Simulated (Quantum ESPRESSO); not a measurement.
# Carriers in ZnS (6H polytype, cell built by hand), part 3 of 7

Wanted: the gap, valleys, effective masses and constant-relaxation-time transport of ZnS (6H polytype, cell built by hand).

Quantum ESPRESSO 7.5; DFT PBEsol, scalar-relativistic, plane waves, GBRV ultrasoft pseudopotentials.

So far, gap on the ground-state mesh (eV): step 2 (a first look on a coarse mesh) 1.99; step 3 (relaxing the structure) 2.12. The relaxed cell has a = 3.782, c = 18.558 Å (conventional setting).

### Step 4. Ground state

The self-consistent density of the unstrained cell, on which its band runs build.

Contents of scf.in:

```
&control
   calculation = 'scf'
   prefix = 'x'
   outdir = './tmp'
   pseudo_dir = './pseudo'
   tprnfor = .true.
   tstress = .true.
/
&system
   ibrav = 0
   nat = 12
   ntyp = 2
   ecutwfc = 45.0
   ecutrho = 270.0
   occupations = 'fixed'
   nbnd = 80
/
&electrons
   conv_thr = 1.0d-12
   mixing_beta = 0.7
   electron_maxstep = 100
/
ATOMIC_SPECIES
 Zn     65.3800  Zn.upf
 S      32.0600  S.upf
CELL_PARAMETERS angstrom
     3.781629027    0.000000000    0.000000000
    -1.890814513    3.274986805    0.000000000
     0.000000000    0.000000000   18.557685056
ATOMIC_POSITIONS crystal
 Zn     0.000000000   0.000000000   0.000027219
 Zn     0.333333333   0.666666667   0.166831518
 Zn     0.666666667   0.333333333   0.333279655
 Zn     0.000000000   0.000000000   0.500027219
 Zn     0.666666667   0.333333333   0.666831518
 Zn     0.333333333   0.666666667   0.833279655
 S      0.000000000   0.000000000   0.125108946
 S      0.333333333   0.666666667   0.291631966
 S      0.666666667   0.333333333   0.458120696
 S      0.000000000   0.000000000   0.625108946
 S      0.666666667   0.333333333   0.791631965
 S      0.333333333   0.666666667   0.958120696
K_POINTS automatic
 9 9 2 0 0 0
```

The run is started by

```bash
> OMP_NUM_THREADS=1 mpirun -n 4 pw.x -nk 4 -in scf.in > scf.out
```

The program printed:

```text
[banner, memory and clock lines left out]
Program PWSCF v.7.5

     Message from routine setup:
     using ibrav=0 with symmetry is DISCOURAGED, use correct ibrav instead

     G-vector sticks info

     bravais-lattice index     =            0
     lattice parameter (alat)  =       7.1462  a.u.
     unit-cell volume          =    1550.9896 (a.u.)^3
     number of atoms/cell      =           12
     number of atomic types    =            2
     number of electrons       =       156.00
     number of Kohn-Sham states=           80
     kinetic-energy cutoff     =      45.0000  Ry
     charge density cutoff     =     270.0000  Ry
     scf convergence threshold =      1.0E-12
     mixing beta               =       0.7000
     number of iterations used =            8  plain     mixing
     Exchange-correlation= SLA  PW   PSX  PSC
                           (   1   4  10   8   0   0   0)

     celldm(1)=   7.146243  celldm(2)=   0.000000  celldm(3)=   0.000000
     celldm(4)=   0.000000  celldm(5)=   0.000000  celldm(6)=   0.000000

     crystal axes: (cart. coord. in units of alat)
               a(1) = (   1.000000   0.000000   0.000000 )
               a(2) = (  -0.500000   0.866025   0.000000 )
               a(3) = (   0.000000   0.000000   4.907326 )

     reciprocal axes: (cart. coord. in units 2 pi/alat)
               b(1) = (  1.000000  0.577350 -0.000000 )
               b(2) = (  0.000000  1.154701  0.000000 )
               b(3) = (  0.000000 -0.000000  0.203777 )

     PseudoPot. # 1 for Zn read from file:
     ./pseudo/Zn.upf
     Pseudo is Ultrasoft, Zval = 20.0
     Using radial grid of  943 points,  6 beta functions with:
                l(1) =   0
                l(2) =   0
                l(3) =   1
                l(4) =   1
                l(5) =   2
                l(6) =   2
     Q(r) pseudized with  8 coefficients,  rinner =    1.100   1.100   1.100
                                                       1.100   1.100

     PseudoPot. # 2 for S  read from file:
     ./pseudo/S.upf
     Pseudo is Ultrasoft + core correction, Zval =  6.0
     Using radial grid of  907 points,  6 beta functions with:
                l(1) =   0
                l(2) =   0
                l(3) =   1
                l(4) =   1
                l(5) =   2
                l(6) =   2
     Q(r) pseudized with  8 coefficients,  rinner =    1.300   1.300   1.300
                                                       1.300   1.300

     atomic species   valence    mass     pseudopotential
     Zn               20.00    65.38000     Zn( 1.00)
     S                 6.00    32.06000     S ( 1.00)

     12 Sym. Ops. (no inversion) found ( 6 have fractional translation)

   Cartesian axes

     site n.     atom                  positions (alat units)
         1        Zn     tau(   1) = (   0.0000000   0.0000000   0.0001336  )
         2        Zn     tau(   2) = (  -0.0000000   0.5773503   0.8186966  )
         3        Zn     tau(   3) = (   0.5000000   0.2886751   1.6355118  )
         4        Zn     tau(   4) = (   0.0000000   0.0000000   2.4537964  )
         5        Zn     tau(   5) = (   0.5000000   0.2886751   3.2723594  )
         6        Zn     tau(   6) = (  -0.0000000   0.5773503   4.0891746  )
         7        S      tau(   7) = (   0.0000000   0.0000000   0.6139503  )
         8        S      tau(   8) = (  -0.0000000   0.5773503   1.4311330  )
         9        S      tau(   9) = (   0.5000000   0.2886751   2.2481474  )
        10        S      tau(  10) = (   0.0000000   0.0000000   3.0676132  )
        11        S      tau(  11) = (   0.5000000   0.2886751   3.8847958  )
        12        S      tau(  12) = (  -0.0000000   0.5773503   4.7018103  )

     number of k points=    24
                       cart. coord. in units 2pi/alat
        k(    1) = (   0.0000000   0.0000000   0.0000000), wk =   0.0123457
        k(    2) = (   0.0000000   0.0000000  -0.1018885), wk =   0.0123457
        k(    3) = (   0.0000000   0.1283001   0.0000000), wk =   0.0740741
        k(    4) = (   0.0000000   0.1283001  -0.1018885), wk =   0.0740741
        k(    5) = (   0.0000000   0.2566001   0.0000000), wk =   0.0740741
        k(    6) = (   0.0000000   0.2566001  -0.1018885), wk =   0.0740741
        k(    7) = (   0.0000000   0.3849002   0.0000000), wk =   0.0740741
        k(    8) = (   0.0000000   0.3849002  -0.1018885), wk =   0.0740741
        k(    9) = (   0.0000000   0.5132002   0.0000000), wk =   0.0740741
        k(   10) = (   0.0000000   0.5132002  -0.1018885), wk =   0.0740741
        k(   11) = (   0.1111111   0.1924501   0.0000000), wk =   0.0740741
        k(   12) = (   0.1111111   0.1924501  -0.1018885), wk =   0.0740741
        k(   13) = (   0.1111111   0.3207501   0.0000000), wk =   0.1481481
        k(   14) = (   0.1111111   0.3207501  -0.1018885), wk =   0.1481481
        k(   15) = (   0.1111111   0.4490502   0.0000000), wk =   0.1481481
        k(   16) = (   0.1111111   0.4490502  -0.1018885), wk =   0.1481481
        k(   17) = (   0.1111111   0.5773503   0.0000000), wk =   0.0740741
        k(   18) = (   0.1111111   0.5773503  -0.1018885), wk =   0.0740741
        k(   19) = (   0.2222222   0.3849002   0.0000000), wk =   0.0740741
        k(   20) = (   0.2222222   0.3849002  -0.1018885), wk =   0.0740741
        k(   21) = (   0.2222222   0.5132002   0.0000000), wk =   0.1481481
        k(   22) = (   0.2222222   0.5132002  -0.1018885), wk =   0.1481481
        k(   23) = (   0.3333333   0.5773503   0.0000000), wk =   0.0246914
        k(   24) = (   0.3333333   0.5773503  -0.1018885), wk =   0.0246914

     Dense  grid:   116361 G-vectors     FFT dimensions: (  40,  40, 192)

     Smooth grid:    63245 G-vectors     FFT dimensions: (  32,  32, 150)

     Initial potential from superposition of free atoms

     starting charge     155.9990, renormalised to     156.0000
     Starting wfcs are  102 randomized atomic wfcs

     per-process dynamical memory:   152.1 Mb

     Self-consistent Calculation

     iteration #  1     ecut=    45.00 Ry     beta= 0.70
     Davidson diagonalization with overlap
     ethr =  1.00E-02,  avg # of iterations =  2.5

     Threshold (ethr) on eigenvalues was too large:
     Diagonalizing with lowered threshold

     Davidson diagonalization with overlap
     ethr =  3.76E-04,  avg # of iterations =  2.2

     total energy              =   -2911.97228684 Ry
     estimated scf accuracy    <       0.59183549 Ry

     iteration #  2     ecut=    45.00 Ry     beta= 0.70
     Davidson diagonalization with overlap
     ethr =  3.79E-04,  avg # of iterations =  4.2

[...]
Davidson diagonalization with overlap
     ethr =  1.00E-13,  avg # of iterations =  1.1

     total energy              =   -2912.22932093 Ry
     estimated scf accuracy    <          1.1E-12 Ry

     iteration # 16     ecut=    45.00 Ry     beta= 0.70
     Davidson diagonalization with overlap
     ethr =  1.00E-13,  avg # of iterations =  1.0

     End of self-consistent calculation

          k = 0.0000 0.0000 0.0000 (  7977 PWs)   bands (ev):

  -117.5949-117.5949-117.5922-117.5922-117.5824-117.5824 -71.9241 -71.9241
   -71.9239 -71.9239 -71.9238 -71.9238 -71.9218 -71.9218 -71.9217 -71.9217
   -71.9205 -71.9204 -71.9119 -71.9119 -71.9115 -71.9115 -71.9115 -71.9115
    -6.3021  -6.0889  -6.0798  -5.5925  -5.5822  -5.2970   0.5660   0.5788
     0.5829   0.5837   0.5837   0.6034   0.6034   0.6269   0.6269   0.6657
     0.6657   0.6767   0.6767   0.6949   0.6949   0.7058   0.7173   1.0968
     1.0968   1.0999   1.0999   1.1131   1.1131   1.1195   1.1195   1.1419
     1.1419   1.1525   1.1525   1.3099   1.5157   3.0198   3.0343   5.2954
     5.3162   6.1478   6.1478   6.3544   6.3544   6.3595   6.3595   6.8115
     6.8115   6.8230   6.8230   7.0472   7.0779   7.0779   9.1958  10.2286

          k = 0.0000 0.0000-0.1019 (  7934 PWs)   bands (ev):

  -117.5948-117.5948-117.5922-117.5922-117.5824-117.5824 -71.9240 -71.9240
   -71.9238 -71.9238 -71.9238 -71.9238 -71.9217 -71.9217 -71.9217 -71.9217
   -71.9204 -71.9204 -71.9118 -71.9118 -71.9115 -71.9115 -71.9115 -71.9115
    -6.2454  -6.2454  -5.8476  -5.8476  -5.3782  -5.3782   0.5739   0.5739
     0.5910   0.5910   0.5910   0.5910   0.6060   0.6060   0.6456   0.6456
     0.6456   0.6456   0.6891   0.6891   0.6891   0.6891   0.9542   0.9542
     1.0987   1.0987   1.0987   1.0987   1.1153   1.1153   1.1153   1.1153
     1.1480   1.1480   1.1480   1.1480   2.1117   2.1117   4.1213   4.1213
[...]
k = 0.0000 0.1283 0.0000 (  7941 PWs)   bands (ev):

  -117.5948-117.5948-117.5922-117.5922-117.5824-117.5824 -71.9241 -71.9241
[...]
k = 0.0000 0.1283-0.1019 (  7944 PWs)   bands (ev):

  -117.5948-117.5948-117.5922-117.5922-117.5824-117.5824 -71.9241 -71.9241
[...]
k = 0.0000 0.2566 0.0000 (  7927 PWs)   bands (ev):

  -117.5948-117.5948-117.5922-117.5922-117.5824-117.5824 -71.9241 -71.9240
[...]
k = 0.0000 0.2566-0.1019 (  7934 PWs)   bands (ev):

  -117.5948-117.5948-117.5922-117.5922-117.5824-117.5824 -71.9241 -71.9241
[...]
k = 0.0000 0.3849 0.0000 (  7915 PWs)   bands (ev):

  -117.5948-117.5948-117.5922-117.5922-117.5824-117.5824 -71.9241 -71.9240
[...]
k = 0.0000 0.3849-0.1019 (  7908 PWs)   bands (ev):

  -117.5948-117.5948-117.5922-117.5922-117.5824-117.5824 -71.9240 -71.9240
[...]
k = 0.0000 0.5132 0.0000 (  7910 PWs)   bands (ev):

  -117.5948-117.5948-117.5922-117.5922-117.5824-117.5824 -71.9241 -71.9240
[...]
k = 0.0000 0.5132-0.1019 (  7908 PWs)   bands (ev):

  -117.5948-117.5948-117.5922-117.5922-117.5824-117.5824 -71.9241 -71.9240
[...]
k = 0.1111 0.1925 0.0000 (  7919 PWs)   bands (ev):

  -117.5948-117.5948-117.5922-117.5922-117.5824-117.5824 -71.9240 -71.9240
[...]
k = 0.1111 0.1925-0.1019 (  7942 PWs)   bands (ev):

  -117.5948-117.5948-117.5922-117.5922-117.5824-117.5824 -71.9241 -71.9241
[...]
k = 0.1111 0.3208 0.0000 (  7920 PWs)   bands (ev):

  -117.5948-117.5948-117.5922-117.5922-117.5824-117.5824 -71.9241 -71.9240
[...]
k = 0.1111 0.3208-0.1019 (  7922 PWs)   bands (ev):

  -117.5948-117.5948-117.5922-117.5922-117.5824-117.5824 -71.9241 -71.9241
[...]
k = 0.1111 0.4491 0.0000 (  7898 PWs)   bands (ev):

  -117.5948-117.5948-117.5922-117.5922-117.5824-117.5824 -71.9241 -71.9240
[...]
k = 0.1111 0.4491-0.1019 (  7886 PWs)   bands (ev):

  -117.5948-117.5948-117.5922-117.5922-117.5824-117.5824 -71.9240 -71.9240
[...]
k = 0.1111 0.5774 0.0000 (  7920 PWs)   bands (ev):

  -117.5948-117.5948-117.5922-117.5922-117.5824-117.5824 -71.9241 -71.9241
[...]
k = 0.1111 0.5774-0.1019 (  7892 PWs)   bands (ev):

  -117.5948-117.5948-117.5922-117.5922-117.5824-117.5824 -71.9240 -71.9240
[...]
k = 0.2222 0.3849 0.0000 (  7906 PWs)   bands (ev):

  -117.5948-117.5948-117.5922-117.5922-117.5824-117.5824 -71.9241 -71.9241
[...]
k = 0.2222 0.3849-0.1019 (  7878 PWs)   bands (ev):

  -117.5948-117.5948-117.5922-117.5922-117.5824-117.5824 -71.9240 -71.9240
[...]
k = 0.2222 0.5132 0.0000 (  7897 PWs)   bands (ev):

  -117.5948-117.5948-117.5922-117.5922-117.5824-117.5824 -71.9241 -71.9240
[...]
k = 0.2222 0.5132-0.1019 (  7890 PWs)   bands (ev):

  -117.5948-117.5948-117.5922-117.5922-117.5824-117.5824 -71.9240 -71.9240
[...]
k = 0.3333 0.5774 0.0000 (  7884 PWs)   bands (ev):

  -117.5948-117.5948-117.5922-117.5922-117.5824-117.5824 -71.9240 -71.9240
[...]
k = 0.3333 0.5774-0.1019 (  7896 PWs)   bands (ev):

  -117.5948-117.5948-117.5922-117.5922-117.5824-117.5824 -71.9241 -71.9241
[...]
-71.9204 -71.9204 -71.9119 -71.9119 -71.9115 -71.9115 -71.9115 -71.9115
    -5.0524  -5.0524  -5.0431  -5.0431  -5.0302  -5.0302   0.6581   0.6581
     0.6889   0.6889   0.7412   0.7412   0.8033   0.8033   0.8257   0.8257
     0.8563   0.8563   1.0012   1.0012   1.0453   1.0453   1.0466   1.0466
     1.0856   1.0856   1.1123   1.1123   1.1226   1.1226   1.3821   1.3821
     1.4259   1.4259   1.4444   1.4444   2.1732   2.1732   2.2351   2.2351
     2.4193   2.4193   3.5139   3.5139   3.8889   3.8889   4.2422   4.2422
     5.0654   5.0654   5.2744   5.2744   5.4287   5.4287  11.5930  11.5939

     highest occupied, lowest unoccupied level (ev):     7.0779    9.1958

!    total energy              =   -2912.22932093 Ry
     estimated scf accuracy    <          4.1E-13 Ry

     The total energy is the sum of the following terms:
     one-electron contribution =   -2706.40080562 Ry
     hartree contribution      =    1395.03354698 Ry
     xc contribution           =    -300.92711922 Ry
     ewald contribution        =   -1299.93494306 Ry

     convergence has been achieved in  16 iterations

     Forces acting on atoms (cartesian axes, Ry/au):

     atom    1 type  1   force =    -0.00000000   -0.00000000    0.00001453
     atom    2 type  1   force =     0.00000000    0.00000000   -0.00000526
     atom    3 type  1   force =     0.00000000    0.00000000    0.00001049
     atom    4 type  1   force =    -0.00000000   -0.00000000    0.00001453
     atom    5 type  1   force =     0.00000000   -0.00000000   -0.00000526
     atom    6 type  1   force =     0.00000000    0.00000000    0.00001049
     atom    7 type  2   force =    -0.00000000   -0.00000000   -0.00002906
     atom    8 type  2   force =     0.00000000    0.00000000   -0.00000252
     atom    9 type  2   force =     0.00000000    0.00000000    0.00001182
     atom   10 type  2   force =    -0.00000000   -0.00000000   -0.00002906
     atom   11 type  2   force =    -0.00000000   -0.00000000   -0.00000252
     atom   12 type  2   force =    -0.00000000   -0.00000000    0.00001182

     Total force =     0.000052     Total SCF correction =     0.000003

     Computing stress (Cartesian axis) and pressure

          total   stress  (Ry/bohr**3)                   (kbar)     P=        0.41
   0.00000276  -0.00000000   0.00000000            0.41       -0.00        0.00
  -0.00000000   0.00000276   0.00000000           -0.00        0.41        0.00
   0.00000000   0.00000000   0.00000289            0.00        0.00        0.42

     XML data file, charge density, pseudopotentials, collected wavefunctions
```

The job ended after 3.1 min (4 MPI ranks of Arm Neoverse V1, shared host; peak memory 0.31 GiB).

This step gave:

```
free energy     : -39622.8984 eV
energy per atom : -3301.9082 eV
pressure        : 0.04133 GPa
```

At this level the gap is 2.12 eV on the k-mesh of the self-consistent run, which can miss the band edges.

(Continued in part 4 of 7.)

[Launcher and loader lines and one remark on files are left out of these logs.]

[Logs are printed without paths, hosts, clocks, repeated set-up lines and the standing remarks that a program may print on its own settings, such as how far it seeks lower states.]

[Hosts, paths, dates, database ids (printed as entryN), source tags and the programs' standing remarks are cut or masked in the printed files.]
